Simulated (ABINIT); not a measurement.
# CsH (invented, zincblende type): electron–phonon self-energy of the band edges in ABINIT, part 2 of 4

How far do phonons shift the band edges of CsH (invented, zincblende type), and how fast does the sum over wavevectors converge? The cell was relaxed beforehand at this level; its volume lies 8.6 % over that of the starting entry.

ABINIT 10.8.3; DFT PBEsol, scalar-relativistic, plane waves, PseudoDojo norm-conserving pseudopotentials.

So far. Step 4 (Ground state): The run ends at a pressure of -0.01 GPa. Step 5 (Phonons and first-order potentials): The ε∞ is isotropic, 2.64. The relaxed cell has a = 6.849 Å (conventional setting).

## (8) The electron–phonon self-energy, k-mesh 8×8×8, fine mesh 8×8×8

A denser mesh for the sum, with the potentials interpolated from the coarse one.

eph_q8.abi reads:

```
# electron-phonon self-energy
optdriver 7
eph_task 4
getddb_filepath "merged_DDB"
getdvdb_filepath "merged_DVDB"
getwfk_filepath "nscf8_15o_WFK"
getpot_filepath "gso_POT"
ddb_ngqpt 4 4 4
eph_ngqpt_fine 8 8 8
eph_stern 1
eph_intmeth 1
zcut 0.01 eV
tmesh 0.0 100.0 9
gw_qprange 0
symsigma 1
eph_frohl_ntheta 12
nfreqsp 241
freqspmax 2.4 eV
prtphdos 0
mixprec 1
boxcutmin 1.1
tolwfr 1.0d-14

# basis, mesh and filling
ecut 36.0
ngkpt 8 8 8
nshiftk 1
shiftk 0.0 0.0 0.0
istwfk *1
occopt 1
nband 15
nstep 100
diemac 9.0
prtebands 0
prtgsr 0

# cell and atoms
acell 9.152470712 9.152470712 9.152470712
rprim 
    -0.7071067812 0.0 0.7071067812
    0.0 0.7071067812 0.7071067812
    -0.7071067812 0.7071067812 0.0
ntypat 2
znucl 55 1
natom 2
typat 1 2
xred 
    0.0 0.0 0.0
    0.25 0.25 0.25
pp_dirpath "./pseudo"
pseudos "Cs.upf, H.upf"
```

Started as:

```sh
> OMP_NUM_THREADS=1 mpirun -n 4 abinit eph_q8.abi > eph_q8.log
```

Numbers of over 12 decimals in the logs are rounded to 6 here.

Output:

```text
- input  file    -> eph_q8.abi
- output file    -> eph_q8.abo
- root for input  files -> eph_q8i
- root for output files -> eph_q8o

 Symmetries : space group F-4 3 m (#216); Bravais cF (face-center cubic)
================================================================================
 Values of the parameters that define the memory need of the present run
     intxc =       0    ionmov =       0      iscf =       7    lmnmax =       8
     lnmax =       8     mgfft =      30  mpssoang =       4    mqgrid =    3001
[...]
tolwfr      1.00000000E-14
            tmesh      0.00000000E+00  1.00000000E+02  9.00000000E+00
            typat      1  2
           xangst      0.0000000000E+00  0.0000000000E+00  0.0000000000E+00
[...]
xcart      0.0000000000E+00  0.0000000000E+00  0.0000000000E+00
                      -3.2358870526E+00  3.2358870526E+00  3.2358870526E+00
             xred      0.0000000000E+00  0.0000000000E+00  0.0000000000E+00
                       2.5000000000E-01  2.5000000000E-01  2.5000000000E-01
             zcut      3.67493222E-04 Hartree
            znucl       55.00000    1.00000

================================================================================
```

The job ended after 39 s (4 MPI ranks of Arm Neoverse V1, shared host; peak memory 0.14 GiB; 2.6 min of CPU time).

Bands 1 to 5 are filled; E_QP and Z are left blank where the level sits near a pole and the linearised equation fails. Self energy, by row:

```
T (K)     k1   k2    k3  band  E_KS (eV)  E_QP (eV)  E_QP - E_KS (eV)  Re Sigma(E_KS) (eV)  Im Sigma(E_KS) (eV)      Z  Fan-Migdal (eV)  Debye-Waller (eV)
    0  -0.25  0.5  0.25     5      0.612          -                 -                0.282               -0.011      -           -2.138              2.419
    0  -0.25  0.5  0.25     6      4.042          -                 -               -0.343               -0.194      -           -0.363               0.02
  300  -0.25  0.5  0.25     5      0.612          -                 -                0.338               -0.032      -           -8.403              8.741
  300  -0.25  0.5  0.25     6      4.042          -                 -               -0.186               -0.275      -            -0.93              0.745
  600  -0.25  0.5  0.25     5      0.612          -                 -                0.391               -0.096      -           -15.88              16.27
  600  -0.25  0.5  0.25     6      4.042          -                 -               -0.054               -0.399      -           -1.553              1.499
    0    0.5  0.5     0     5      0.554          -                 -                0.382               -0.037      -           -1.973              2.355
    0    0.5  0.5     0     6      3.335      3.192            -0.143               -0.181               -0.003  0.788           -0.175             -0.007
  300    0.5  0.5     0     5      0.554          -                 -                0.481               -0.123      -           -7.791              8.272
  300    0.5  0.5     0     6      3.335      3.208            -0.127               -0.174                -0.01  0.728           -0.442              0.268
  600    0.5  0.5     0     5      0.554          -                 -                0.609               -0.276      -           -14.75              15.36
  600    0.5  0.5     0     6      3.335          -                 -                 -0.2               -0.034      -           -0.747              0.547
```

Non-adiabatic Allen-Heine-Cardona theory, fixed cell. Table of shift of the fundamental gap, on the mass shell by temperature:

```
temperature (K)  shift of the fundamental gap, on the mass shell (meV)
              0                                                   -463
            100                                                   -474
            200                                                   -491
            300                                                   -512
            400                                                   -536
            500                                                   -563
            600                                                   -591
            700                                                   -620
            800                                                   -648
```

On the mass shell the zero-point shift moves by +86 meV from the mesh before.

## (9) Self-energy, k-mesh 16×16×16, fine mesh 16×16×16

A denser mesh for the sum, with the potentials interpolated from the coarse one.

eph_q16.abi, as its differences from eph_q8.abi of step 8:

```diff
@@ -5,6 +5,6 @@
 getdvdb_filepath "merged_DVDB"
-getwfk_filepath "nscf8_15o_WFK"
+getwfk_filepath "nscf16_15o_WFK"
 getpot_filepath "gso_POT"
 ddb_ngqpt 4 4 4
-eph_ngqpt_fine 8 8 8
+eph_ngqpt_fine 16 16 16
 eph_stern 1
@@ -25,3 +25,3 @@
 ecut 36.0
-ngkpt 8 8 8
+ngkpt 16 16 16
 nshiftk 1
```

Started as:

```sh
> OMP_NUM_THREADS=1 mpirun -n 4 abinit eph_q16.abi > eph_q16.log
```

Output:

```text
- input  file    -> eph_q16.abi
- output file    -> eph_q16.abo
- root for input  files -> eph_q16i
- root for output files -> eph_q16o

 Symmetries : space group F-4 3 m (#216); Bravais cF (face-center cubic)
================================================================================
 Values of the parameters that define the memory need of the present run
     intxc =       0    ionmov =       0      iscf =       7    lmnmax =       8
     lnmax =       8     mgfft =      30  mpssoang =       4    mqgrid =    3001
[...]
tolwfr      1.00000000E-14
            tmesh      0.00000000E+00  1.00000000E+02  9.00000000E+00
            typat      1  2
           xangst      0.0000000000E+00  0.0000000000E+00  0.0000000000E+00
[...]
xcart      0.0000000000E+00  0.0000000000E+00  0.0000000000E+00
                      -3.2358870526E+00  3.2358870526E+00  3.2358870526E+00
             xred      0.0000000000E+00  0.0000000000E+00  0.0000000000E+00
                       2.5000000000E-01  2.5000000000E-01  2.5000000000E-01
             zcut      3.67493222E-04 Hartree
            znucl       55.00000    1.00000

================================================================================
```

It took 3.5 min on 4 MPI ranks; peak memory 0.3 GiB.

Bands 1 to 5 are filled; E_QP and Z are left blank where the level sits near a pole and the linearised equation fails. Self energy, by row:

```
T (K)     k1   k2    k3  band  E_KS (eV)  E_QP (eV)  E_QP - E_KS (eV)  Re Sigma(E_KS) (eV)  Im Sigma(E_KS) (eV)      Z  Fan-Migdal (eV)  Debye-Waller (eV)
    0  -0.25  0.5  0.25     5      0.612          -                 -                0.284               -0.017      -           -2.138              2.422
    0  -0.25  0.5  0.25     6      4.042          -                 -                -0.08                -0.15      -             -0.1               0.02
  300  -0.25  0.5  0.25     5      0.612          -                 -                0.398               -0.076      -           -9.079              9.477
  300  -0.25  0.5  0.25     6      4.042          -                 -                 0.01               -0.242      -           -0.816              0.826
  600  -0.25  0.5  0.25     5      0.612          -                 -                0.539               -0.204      -           -17.21              17.75
  600  -0.25  0.5  0.25     6      4.042          -                 -                0.104                 -0.4      -           -1.558              1.662
    0    0.5  0.5     0     5      0.554          -                 -                0.385               -0.045      -           -1.973              2.358
    0    0.5  0.5     0     6      3.335      3.226            -0.109               -0.173               -0.006  0.632           -0.166             -0.006
  300    0.5  0.5     0     5      0.554          -                 -                0.455               -0.196      -           -8.508              8.963
  300    0.5  0.5     0     6      3.335          -                 -               -0.188               -0.022      -           -0.486              0.298
  600    0.5  0.5     0     5      0.554          -                 -                0.561               -0.403      -           -16.18              16.74
  600    0.5  0.5     0     6      3.335      3.209            -0.125               -0.231               -0.077  0.542           -0.839              0.608
```

Non-adiabatic Allen-Heine-Cardona theory, fixed cell. The shift of the fundamental gap, on the mass shell by temperature:

```
temperature (K)  shift of the fundamental gap, on the mass shell (meV)
              0                                                   -457
            100                                                   -492
            200                                                   -535
            300                                                   -586
            400                                                   -644
            500                                                   -706
            600                                                   -770
            700                                                   -837
            800                                                   -904
```

On the mass shell the zero-point shift moves by +6 meV from the mesh before.

## (10) The electron–phonon self-energy, k-mesh 24×24×24, fine mesh 24×24×24

A denser mesh for the sum, with the potentials interpolated from the coarse one.

eph_q24.abi, as its differences from eph_q16.abi of step 9:

```diff
@@ -5,6 +5,6 @@
 getdvdb_filepath "merged_DVDB"
-getwfk_filepath "nscf16_15o_WFK"
+getwfk_filepath "nscf24_15o_WFK"
 getpot_filepath "gso_POT"
 ddb_ngqpt 4 4 4
-eph_ngqpt_fine 16 16 16
+eph_ngqpt_fine 24 24 24
 eph_stern 1
@@ -25,3 +25,3 @@
 ecut 36.0
-ngkpt 16 16 16
+ngkpt 24 24 24
 nshiftk 1
```

Started as:

```sh
> OMP_NUM_THREADS=1 mpirun -n 4 abinit eph_q24.abi > eph_q24.log
```

Output:

```text
- input  file    -> eph_q24.abi
- output file    -> eph_q24.abo
- root for input  files -> eph_q24i
- root for output files -> eph_q24o

 Symmetries : space group F-4 3 m (#216); Bravais cF (face-center cubic)
================================================================================
 Values of the parameters that define the memory need of the present run
     intxc =       0    ionmov =       0      iscf =       7    lmnmax =       8
     lnmax =       8     mgfft =      30  mpssoang =       4    mqgrid =    3001
[...]
tolwfr      1.00000000E-14
            tmesh      0.00000000E+00  1.00000000E+02  9.00000000E+00
            typat      1  2
           xangst      0.0000000000E+00  0.0000000000E+00  0.0000000000E+00
[...]
xcart      0.0000000000E+00  0.0000000000E+00  0.0000000000E+00
                      -3.2358870526E+00  3.2358870526E+00  3.2358870526E+00
             xred      0.0000000000E+00  0.0000000000E+00  0.0000000000E+00
                       2.5000000000E-01  2.5000000000E-01  2.5000000000E-01
             zcut      3.67493222E-04 Hartree
            znucl       55.00000    1.00000

================================================================================
```

Elapsed: 11 min, on 4 MPI ranks; peak memory 0.65 GiB.

Bands 1 to 5 are filled; E_QP and Z are left blank where the level sits near a pole and the linearised equation fails. Self energy, by row:

```
T (K)     k1   k2    k3  band  E_KS (eV)  E_QP (eV)  E_QP - E_KS (eV)  Re Sigma(E_KS) (eV)  Im Sigma(E_KS) (eV)      Z  Fan-Migdal (eV)  Debye-Waller (eV)
    0  -0.25  0.5  0.25     5      0.612          -                 -                0.287                -0.02      -           -2.136              2.423
    0  -0.25  0.5  0.25     6      4.042          -                 -               -0.116               -0.151      -           -0.136               0.02
  300  -0.25  0.5  0.25     5      0.612          -                 -                0.427               -0.112      -           -9.291              9.718
  300  -0.25  0.5  0.25     6      4.042          -                 -               -0.047               -0.303      -           -0.899              0.852
  600  -0.25  0.5  0.25     5      0.612          -                 -                0.588                -0.27      -           -17.64              18.23
  600  -0.25  0.5  0.25     6      4.042      4.063              0.02                0.031               -0.512  0.656           -1.683              1.714
    0    0.5  0.5     0     5      0.554          -                 -                0.386               -0.047      -           -1.972              2.358
    0    0.5  0.5     0     6      3.335      3.236            -0.099               -0.173               -0.008  0.568           -0.167             -0.006
  300    0.5  0.5     0     5      0.554          -                 -                0.451               -0.252      -           -8.738              9.189
  300    0.5  0.5     0     6      3.335          -                 -               -0.208               -0.033      -           -0.516              0.308
  600    0.5  0.5     0     5      0.554          -                 -                0.549               -0.508      -           -16.65               17.2
  600    0.5  0.5     0     6      3.335          -                 -               -0.268               -0.099      -           -0.896              0.628
```

Non-adiabatic Allen-Heine-Cardona theory, fixed cell. Shift of the fundamental gap, on the mass shell against temperature:

```
temperature (K)  shift of the fundamental gap, on the mass shell (meV)
              0                                                   -460
            100                                                   -510
            200                                                   -569
            300                                                   -635
            400                                                   -706
            500                                                   -780
            600                                                   -856
            700                                                   -934
            800                                                  -1012
```

On the mass shell the zero-point shift moves by -3 meV from the mesh before.

## (11) Bands for the sum, k-mesh 32×32×32

The geometry of step 6 again, with the k-mesh changed.

nscf32_15.abi reads:

```
# bands on the mesh of the sum
iscf -2
getden_filepath "gso_DEN"
tolwfr 1.0d-16
nbdbuf 4
prtwf 1

# basis, mesh and filling
ecut 36.0
ngkpt 32 32 32
nshiftk 1
shiftk 0.0 0.0 0.0
istwfk *1
occopt 1
nband 19
nstep 100
diemac 9.0
prtebands 0
prtgsr 0

# cell and atoms
acell 9.152470712 9.152470712 9.152470712
rprim 
    -0.7071067812 0.0 0.7071067812
    0.0 0.7071067812 0.7071067812
    -0.7071067812 0.7071067812 0.0
ntypat 2
znucl 55 1
natom 2
typat 1 2
xred 
    0.0 0.0 0.0
    0.25 0.25 0.25
pp_dirpath "./pseudo"
pseudos "Cs.upf, H.upf"
```

The mesh is denser.

Started as:

```sh
> OMP_NUM_THREADS=1 mpirun -n 4 abinit nscf32_15.abi > nscf32_15.log
```

Output:

```text
- input  file    -> nscf32_15.abi
- output file    -> nscf32_15.abo
- root for input  files -> nscf32_15i
- root for output files -> nscf32_15o

 Symmetries : space group F-4 3 m (#216); Bravais cF (face-center cubic)
================================================================================
 Values of the parameters that define the memory need of the present run
     intxc =       0    ionmov =       0      iscf =      -2    lmnmax =       8
     lnmax =       8     mgfft =      50  mpssoang =       4    mqgrid =    3001
[...]
[...]
                       outvars : Printing only first  50 k-points.
           xangst      0.0000000000E+00  0.0000000000E+00  0.0000000000E+00
[...]
xcart      0.0000000000E+00  0.0000000000E+00  0.0000000000E+00
                      -3.2358870526E+00  3.2358870526E+00  3.2358870526E+00
             xred      0.0000000000E+00  0.0000000000E+00  0.0000000000E+00
                       2.5000000000E-01  2.5000000000E-01  2.5000000000E-01
            znucl       55.00000    1.00000

================================================================================
```

It took 28 min on 4 MPI ranks; peak memory 0.46 GiB; 1.8 h of CPU time.

(Continued in part 3 of 4.)

[Launcher and loader lines and one remark on files are left out of these logs.]

[Logs are printed without paths, hosts, clocks, repeated set-up lines and the standing remarks that a program may print on its own settings, such as how far it seeks lower states.]

[Hosts, paths, dates, database ids (printed as entryN), source tags and the programs' standing remarks are cut or masked in the printed files.]
